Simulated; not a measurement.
# SiC (model cell, started as CsCl type): phonons and vibrational spectra, part 2 of 2

How does SiC (model cell, started as CsCl type) vibrate, and is this structure a minimum?

DFT PBEsol, scalar-relativistic, plane waves, norm-conserving pseudopotentials.

So far. Step 4 (Relaxing to small forces for the phonons): The forces vanish by symmetry and the pressure is -0.009 GPa, within the tolerances set. The cell now holds 9.02 Å³/atom. Step 5 (Modes at Γ): Before it was imposed, the acoustic sum rule was missed by 1.7e-5 eV/Å². Small misses are needed for a sound result but don't prove that mesh and cutoff are converged. The lowest optical mode is imaginary, 343.0i cm⁻¹, so the energy falls along it. The relaxed cell has a = 2.622 Å (conventional setting).

The structure was built from a prototype and need not be the compound's stable phase.

## Step 6: Response at finite wavevector

Stability and thermal properties need the whole zone. Linear response on a 4×4×4 q mesh gives force constants as far as a supercell of that size would.

Input file input.yaml:

```yaml
crystal:
  lattice:
    - [2.6224102767, 0.0, 0.0]
    - [0.0, 2.6224102767, 0.0]
    - [0.0, 0.0, 2.6224102767]
  atoms:
    - { symbol: Si, position: [0.0, 0.0, 0.0] }
    - { symbol: C, position: [0.5, 0.5, 0.5] }
kpoints:
  mp_grid: { grid: [16, 16, 16] }
hamiltonian:
  xc: pbesol
  pseudopotentials: { kind: nc }
scf:
  occupations: { method: methfessel_paxton, width: 0.2 }
output:
  eigenvalues: true
phonons:
  method: dfpt
  qmesh: [4, 4, 4]
  temperatures: { t_max: 1000, t_step: 50 }
  qpath:
    path:
      - [[0.0, 0.0, 0.0], [0.0, 0.5, 0.0], [0.5, 0.5, 0.0], [0.0, 0.0, 0.0], [0.5, 0.5, 0.5], [0.0, 0.5, 0.0]]
      - [[0.5, 0.5, 0.5], [0.5, 0.5, 0.0]]
    npoints: 10
```

Launch:

```sh
$ dft run input.yaml --threads 4 --pin off --max-ram 10240MiB --backend cpu --events-out ev --progress --plain --runs-dir out
```

Numbers of over 12 decimals in the logs are rounded to 6 here.

The log of the run:

```text
[...]
Crystal: 2 atoms, lattice volume = 18.034 Å³
Basis set: ecut = 1115.666836 eV, 1551 PW (Γ), exchange–correlation on 60×60×60 points (8 copies of the dense FFT grid, shifted against one another)
Bands: 8, of which v1, the nominal top of the filled ones, is band 4 counted from 1 (3 counted from 0)
Symmetry: 48 space group operations
k-points: 165 of 4096
[...]
SCF iter   1: F=—  HF=-275.370358 eV  |F-HF|=—  |Δ(HF+E_count)|=         —  Δρ=6.22e-2  dr2=9.84e-1  ethr=3.10e-3  ⟨swp⟩=5.2  Hψ=9663  notcnv=0
[...]
SCF iter   8: F=-275.093223 eV  HF=-275.093223 eV  |F-HF|=1.71e-13  |Δ(HF+E_count)|=  7.96e-12  S|Δr|=    0.00e0  Δρ=5.78e-8  dr2=2.53e-13  ethr=1.00e-12  ⟨swp⟩=10.0  Hψ=9549  notcnv=0
SCF 1 converged in 8 iterations: F = -275.093223 eV  dr2 = 2.53e-13
[...]
SCF iter   1: F=—  HF=-275.093223 eV  |F-HF|=—  |Δ(HF+E_count)|=         —  Δρ=1.02e-7  dr2=1.44e-12  ethr=2.76e-9  ⟨swp⟩=3.4  Hψ=14310  notcnv=0
eigensolver tolerance schedule: the retry pair's looser diagonalisation over-reported the residual by 152723.01 of it (diagonalisation noise at 0.16 of the residual, at the tolerance the schedule requests for it); recorded, not acted on — ethr = c·dr2/N_el stays at c = 1.0e-1
[...]
SCF iter   2: F=-275.093223 eV  HF=-275.093223 eV  |F-HF|=5.68e-13  |Δ(HF+E_count)|=   1.20e-8  S|Δr|=    0.00e0  Δρ=5.90e-8  dr2=7.82e-13  ethr=1.00e-12  ⟨swp⟩=4.8  Hψ=5889  notcnv=0
SCF 2 converged in 2 iterations: F = -275.093223 eV  dr2 = 7.82e-13
phonons: the bands overlap, so this run is a metal and interpolates without the dipole-dipole term. If the crystal is really an insulator or semiconductor, its LO-TO splitting is missing
NSCF: frozen V_eff on 165 k-points
[...]
DFPT response loops at q = (0, 0, 0) (fractional): preconditioner auto → Kerker (q_TF=auto, 2.383 Å⁻¹) (partly filled bands, converged f_vac=0.000); β = 1.00, the filter's whole step (`scf.mixing.beta` (0.50) is not read by the response loops under this deck's `scf.mixing.preconditioner`; to damp them name `kerker` or `kerker_dos`, under which they read `scf.mixing.beta`, and type it under 1.00, their step now; both keys bind the ground state too); Broyden in place of MSR1
[...]
SCF converged after 8 iterations
[...]
Free energy (F): -275.093223 eV
[...]
Internal energy: -275.092049 eV  (E = F + TS)
E sigma→0 (E₀):  -275.092929 eV
Entropy (-TS):   -0.001173 eV (-0.587 meV/atom)
Fermi energy:    13.064412 eV
[...]
--- Band table (eV; the first three rows and the last of 165) ---
  k-point 0: bands = [-4.7257, 11.9113, 11.9113, 11.9113, 14.8586, 17.9244, 17.9244, 26.0528, ... 4 higher]
  k-point 1: bands = [-4.6493, 11.1151, 11.9668, 11.9668, 15.1663, 18.0013, 18.4862, 25.8531, ... 4 higher]
  k-point 2: bands = [-4.4204, 9.5365, 12.1306, 12.1306, 15.5807, 18.2304, 19.7869, 25.2822, ... 4 higher]
  k-point 164: bands = [6.1278, 8.5139, 8.5139, 8.5139, 11.4442, 11.4442, 11.4442, 13.9515, ... 4 higher]
--- Phonons (Γ-DFPT): 2 representative perturbations + reference (Σ response iterations 5) ---
  ASR residual: 2.384e-5 → 0.000e0 eV/Å²; symmetrization residual: 8.596e-8 eV/Å²
  ASR residual per site (eV/Å²): 2.38e-5 1.19e-5
  Γ frequencies (cm⁻¹): -343.03 -343.03 -343.03 0.00 0.00 0.00
--- Phonons (arbitrary-q DFPT): 10 irreducible q on the 4×4×4 mesh ---
  q = [0.0000, 0.0000, 0.0000] (star 1, of the zone-centre solve; hermiticity 4.72e-8, symmetrization 1.95e-15): -343.03 -343.03 -343.03 0.00 0.00 0.00
  q = [0.0000, 0.0000, 0.2500] (star 6, 4 solved perturbations in 4032 linear systems a pass and spin channel, the states on 1296 of 4096 k-point pairs; hermiticity 2.40e-7, symmetrization 6.78e-14, the responses' own estimated error 7.0e-5 eV/Å²): -366.41 -366.41 -176.52 -129.81 -129.81 248.44
[...]
q = [0.0000, 0.2500, -0.5000] (star 12, 6 solved perturbations on 1296 of 4096 k-point pairs; hermiticity 2.19e-7, symmetrization 1.99e-15, the responses' own estimated error 4.4e-5 eV/Å²): -590.34 -288.42 -218.47 77.84 250.35 299.25
[...]
sum rule: each row above includes the acoustic sum rule's correction from the zone centre's row sums; it moved no ω² by more than (0.52 cm⁻¹)²
  mesh force constants: q→R imaginary residual 3.10e-18; ASR residual 2.384e-5 → 0.000e0 eV/Å²; symmetrization residual 3.553e-15 eV/Å²
  interpolated dispersion: 62 rows × 6 modes
  density of states and harmonic sums: on the 24×24×24 q-mesh, interpolated from the force constants of a 4×4×4 supercell (no non-analytic term)
  largest difference from the sums on the solved wave vectors: F 8.65e-3 eV, S 1.15e-5 and C_V 5.31e-6 eV/K
  zero-point energy: 0.036235 eV/cell   skipped modes (ω ≤ 0): 1485, of them read as no rigid motion or as one in doubt: 1482 (3.329e0 modes/cell left out, lowest -794.66 cm⁻¹)   left out of the sums: 5.55e-1 of the cell's modes: C_V's classical limit lies that fraction below 3 k_B per atom; for a crystal, a wire or a layer, F and S can be off by more, and a phonons.interpolated_qmesh denser along its periods is the remedy for the sampling
```

The job ended after 3.8 min (4 threads of Arm Neoverse V1, shared host; peak memory 3.5 GiB; 15 min of CPU time).

Numbers from this step:

```
sum-rule residual before enforcement                    : 2.38e-5 eV/Å²
lowest frequency on the path                            : -794.7 cm⁻¹
highest frequency on the path or at a solved wavevector : 428.8 cm⁻¹
lowest mode on the q mesh (acoustic modes at Γ apart)   : -794.7 cm⁻¹
```

Frequencies (cm⁻¹) solved at each irreducible wavevector; negative means imaginary. Frequencies by wavevector, by row:

```
q in reciprocal lattice units  star  mode 1  mode 2  mode 3  mode 4  mode 5  mode 6
                        0 0 0     1    -343    -343    -343       0       0       0
                     0 0 0.25     6  -366.4  -366.4  -176.5  -129.8  -129.8   248.4
                     0 0 -0.5     3    -445    -445  -186.8  -186.8   194.7   291.2
                  0 0.25 0.25    12  -441.5  -313.4  -251.8  -182.2     185   230.4
                  0 0.25 -0.5    12  -590.3  -288.4  -218.5    77.8   250.3   299.2
                  0 -0.5 -0.5     3  -794.7  -243.4     -60     -60   327.4   327.4
               0.25 0.25 0.25     8  -512.6  -257.8  -257.8   179.8   179.8   189.2
               0.25 0.25 -0.5    12  -479.7  -198.1   -26.3     112   270.8   303.6
               0.25 -0.5 -0.5     6  -393.1    91.2   188.2   188.2   320.7   320.7
               -0.5 -0.5 -0.5     1   259.5   259.5   259.5   428.8   428.8   428.8
```

Interpolated from a 4×4×4 q mesh. Phonon branches along the path, in cm⁻¹:

```
    point  branch 1  branch 2  branch 3  branch 4  branch 5  branch 6
        Γ      -343      -343      -343         0         0         0
  halfway      -366      -366      -176      -130      -130       248
        X      -445      -445      -187      -187       195       291
  halfway      -590      -288      -218        78       250       299
        M      -795      -243       -60       -60       327       327
  halfway      -442      -313      -252      -182       185       230
        Γ      -343      -343      -343         0         0         0
  halfway      -513      -258      -258       180       180       189
        R       260       260       260       429       429       429
  halfway      -480      -198       -26       112       271       304
        X      -445      -445      -187      -187       195       291
jump to R       260       260       260       429       429       429
  halfway      -393        91       188       188       321       321
        M      -795      -243       -60       -60       327       327
```

The phonon branches as a text plot (rows in cm⁻¹):

```
    403 |                                    ****         *
    352 |              *                    **   **        **
    301 |     ********* ***                      *********   ****
    250 |   **     **     ****             *******  ***   ***
    199 |      ****        ****         ***      **    *** * *
    148 |  *                  **     ***   *       *        *
     97 | *   *     **         **   ***     *      **        **
     46 |*            *          * **
     -5 |*                        **                *          *
    -56 | **       *   **       **                   *          *
   -106 |   **    *   *  *     *                     **
   -157 |   ***  *   *    *  **          **           ***     *
   -208 |      *******    ***                     * *    *  *  *
   -259 |  *          **** ****         *                       *
   -310 | *                  ***** *****             *
   -361 |*****    **          *******      *          *
   -412 |     *                      **            *   **    *
   -463 |      ***           *         * **         *  ***
   -514 |         **       **           *            **
   -565 |
   -616 |                 *
   -667 |           *                                         *
   -718 |            *   *                                     *
   -769 |             ***                                       *
         Γ      X      M          Γ            R        X|R     M
```

The phonon density of states has structure finer than the step of the table below, so its rows give means over 50 cm⁻¹, whole bins alone (the curve runs from -795 to 435 cm⁻¹). Peaks (cm⁻¹: height): -505.0: 0.00727, -185.0: 0.0123, 295.0: 0.0247.

Tetrahedra on a 24×24×24 mesh, mean over bins of 10 cm-1. Interpolated from a 4×4×4 q mesh. The phonon density of states by wavenumber; means over each step:

```
wavenumber (cm⁻¹)  phonon density of states (1/cm⁻¹/cell)
             -750                                  3.7e-4
             -700                                  6.5e-4
             -650                                  9.7e-4
             -600                                 0.00145
             -550                                 0.00252
             -500                                 0.00539
             -450                                 0.00378
             -400                                 0.00383
             -350                                 0.00614
             -300                                 0.00557
             -250                                 0.00561
             -200                                  0.0100
             -150                                 0.00946
             -100                                 0.00591
              -50                                 0.00360
                0                                 0.00276
               50                                 0.00330
              100                                 0.00514
              150                                 0.00603
              200                                 0.00848
              250                                  0.0107
              300                                  0.0164
              350                                 0.00139
              400                                  4.6e-4
```

The partial phonon density of states has structure finer than the step of the table below, so its rows give means over 50 cm⁻¹, whole bins alone (the curve runs from -800 to 447 cm⁻¹). Peaks (cm⁻¹: height): C -509.7: 0.00577, -345.1: 0.00645, -188.3: 0.00425, -133.5: 0.00289, 297.7: 0.00463; Si -180.5: 0.00897, 297.7: 0.0178.

Phonopy on the run's constants, 21x21x21 mesh, Gaussian sigma 8.9 cm-1. Interpolated from a 4×4×4 q mesh. The partial phonon density of states by wavenumber; means over each step; values in 1/cm⁻¹/cell:

```
wavenumber (cm⁻¹)        C       Si
             -750   3.8e-4        0
             -700   6.6e-4        0
             -650  0.00102        0
             -600  0.00136   5.0e-6
             -550  0.00275   1.8e-5
             -500  0.00491   4.9e-5
             -450  0.00395   8.7e-5
             -400  0.00360   1.9e-4
             -350  0.00533   7.1e-4
             -300  0.00493   7.8e-4
             -250  0.00392  0.00182
             -200  0.00329  0.00686
             -150  0.00248  0.00676
             -100  0.00228  0.00432
              -50  0.00123  0.00179
                0   5.8e-4   6.4e-4
               50  0.00165  0.00284
              100  0.00167  0.00292
              150  0.00224  0.00428
              200  0.00302  0.00558
              250  0.00317  0.00767
              300  0.00386   0.0121
              350  0.00117   6.1e-4
              400   4.8e-4   9.4e-6
```

Second derivatives of the energy by pair, one row for each kind of neighbour of each atom listed. Each entry sums the pair over the periodic images of the supercell that the q mesh stands for, and in a polar crystal it holds the long-range dipole part too. Force constants by pair, by row:

```
atom  neighbour  distance (Å)  third of the trace (eV/Å²)  along the pair's line (eV/Å²)
 Si1     itself             0                       2.036                              –
 Si1          C         2.271                       0.568                          1.244
 Si1         Si         2.622                     -0.8362                         -3.122
 Si1         Si         3.709                     -0.0126                        -0.1241
 Si1          C         4.349                     -0.0461                        -0.1095
 Si1         Si         4.542                      -0.033                        -0.0944
 Si1         Si         5.245                     -0.0618                        -0.0159
 Si1          C         5.715                     -0.0034                        -0.0222
 Si1         Si         5.864                      0.0254                         0.0425
  C2     itself             0                      -4.063                              –
  C2         Si         2.271                       0.568                          1.244
  C2          C         2.622                     -0.4282                         -3.239
  C2          C         3.709                      0.5182                          1.561
  C2         Si         4.349                     -0.0461                        -0.1095
  C2          C         4.542                     -0.3374                        -0.6669
  C2          C         5.245                      0.0937                         0.2668
  C2         Si         5.715                     -0.0034                        -0.0222
  C2          C         5.864                     -0.0395                         0.0704
```

Symmetry leaves 10 wavevectors to solve. The lowest mode among them, the acoustic zeros apart, lies at q = (0, -0.5, -0.5) and is imaginary, 794.7i cm⁻¹, so the energy falls along it.

## Step 7: Isotope substitution, element C, natural mass 12.011 amu

An isotope changes the mass and not the force constants, so no new electronic calculation is needed; the shifts show which modes move this element.

The same force constants with the mass of C changed from 12.011 to 13.003 u (phonopy, no LO-TO term). Both lists are sorted by frequency; levels can cross, so a row need not hold one and the same mode. Modes under 3 cm⁻¹ are left out. Isotope shifts, by row:

```
          q  rank  natural mass (cm⁻¹)  changed mass (cm⁻¹)
      0 0 0     1                 -343               -333.7
      0 0 0     2                 -343               -333.7
      0 0 0     3                 -343               -333.7
   0 0 0.25     1               -366.4               -354.1
   0 0 0.25     2               -366.4               -354.1
   0 0 0.25     3               -176.5               -171.9
   0 0 0.25     4               -129.8               -129.1
   0 0 0.25     5               -129.8               -129.1
   0 0 0.25     6                248.4                245.2
   0 0 -0.5     1                 -445               -427.7
   0 0 -0.5     2                 -445               -427.7
   0 0 -0.5     3               -186.8               -186.8
   0 0 -0.5     4               -186.8               -186.8
   0 0 -0.5     5                194.7                187.1
   0 0 -0.5     6                291.2                291.2
0 0.25 0.25     1               -441.5               -425.4
0 0.25 0.25     2               -313.4               -301.7
0 0.25 0.25     3               -251.8               -244.9
0 0.25 0.25     4               -182.2               -181.7
0 0.25 0.25     5                  185                184.8
0 0.25 0.25     6                230.4                227.7
```

A mode of this element alone would shift by -3.89 %.

## Step 8: Another isotope, element Si, natural mass 28.085 amu

The same for Si, from 28.09 to 29.97 u.

The same force constants with the mass of Si changed from 28.085 to 29.974 u (phonopy, no LO-TO term). Both lists are sorted by frequency; levels can cross, so a row need not hold one and the same mode. Modes under 3 cm⁻¹ are left out. Isotope shifts, by row:

```
          q  rank  natural mass (cm⁻¹)  changed mass (cm⁻¹)
      0 0 0     1                 -343               -339.8
      0 0 0     2                 -343               -339.8
      0 0 0     3                 -343               -339.8
   0 0 0.25     1               -366.4               -364.9
   0 0 0.25     2               -366.4               -364.9
   0 0 0.25     3               -176.5               -174.6
   0 0 0.25     4               -129.8               -126.2
   0 0 0.25     5               -129.8               -126.2
   0 0 0.25     6                248.4                243.1
   0 0 -0.5     1                 -445                 -445
   0 0 -0.5     2                 -445                 -445
   0 0 -0.5     3               -186.8               -180.8
   0 0 -0.5     4               -186.8               -180.8
   0 0 -0.5     5                194.7                194.7
   0 0 -0.5     6                291.2                281.9
0 0.25 0.25     1               -441.5               -440.7
0 0.25 0.25     2               -313.4               -313.1
0 0.25 0.25     3               -251.8               -249.3
0 0.25 0.25     4               -182.2               -176.7
0 0.25 0.25     5                  185                179.3
0 0.25 0.25     6                230.4                225.3
```

A mode of this element alone would shift by -3.20 %.

## Step 9: Outcome

| Quantity | Value |
| --- | --- |
| space group after relaxation (within 0.01 Å) | Pm-3m |
| volume per atom | 9.02 Å³ |
| electronic character | no gap on this mesh |
| highest optical mode at the zone centre (no LO-TO term) | -343 cm⁻¹ |
| lowest optical zone-centre mode | -343 cm⁻¹ |
| lowest mode on the q mesh (acoustic modes at Γ apart) | -795 cm⁻¹ |
| highest frequency on the path or at a solved wavevector | 429 cm⁻¹ |
| imaginary modes on the 4×4×4 q mesh | yes |

Modes are clearly imaginary (beyond 10i cm⁻¹) at 9 of the 10 irreducible wavevectors, most at q = (0, -0.5, -0.5) (794.7i cm⁻¹), so this structure is not a minimum of the energy. The optical modes at Γ form one degenerate level at -343 cm⁻¹ (negative means imaginary). With no gap, or one that is small against the smearing, the frequencies hang on the k mesh and the smearing, most of all near Kohn anomalies. The starting cell was built on a prototype and not taken from a measurement, so the phase need not exist. These are harmonic frequencies at zero temperature: anharmonic shifts, linewidths and thermal expansion are left out.

[Logs are printed without paths, hosts, clocks, repeated set-up lines and the standing remarks that a program may print on its own settings, such as how far it seeks lower states.]

[Hosts, paths, dates, database ids (printed as entryN), source tags and the programs' standing remarks are cut or masked in the printed files.]
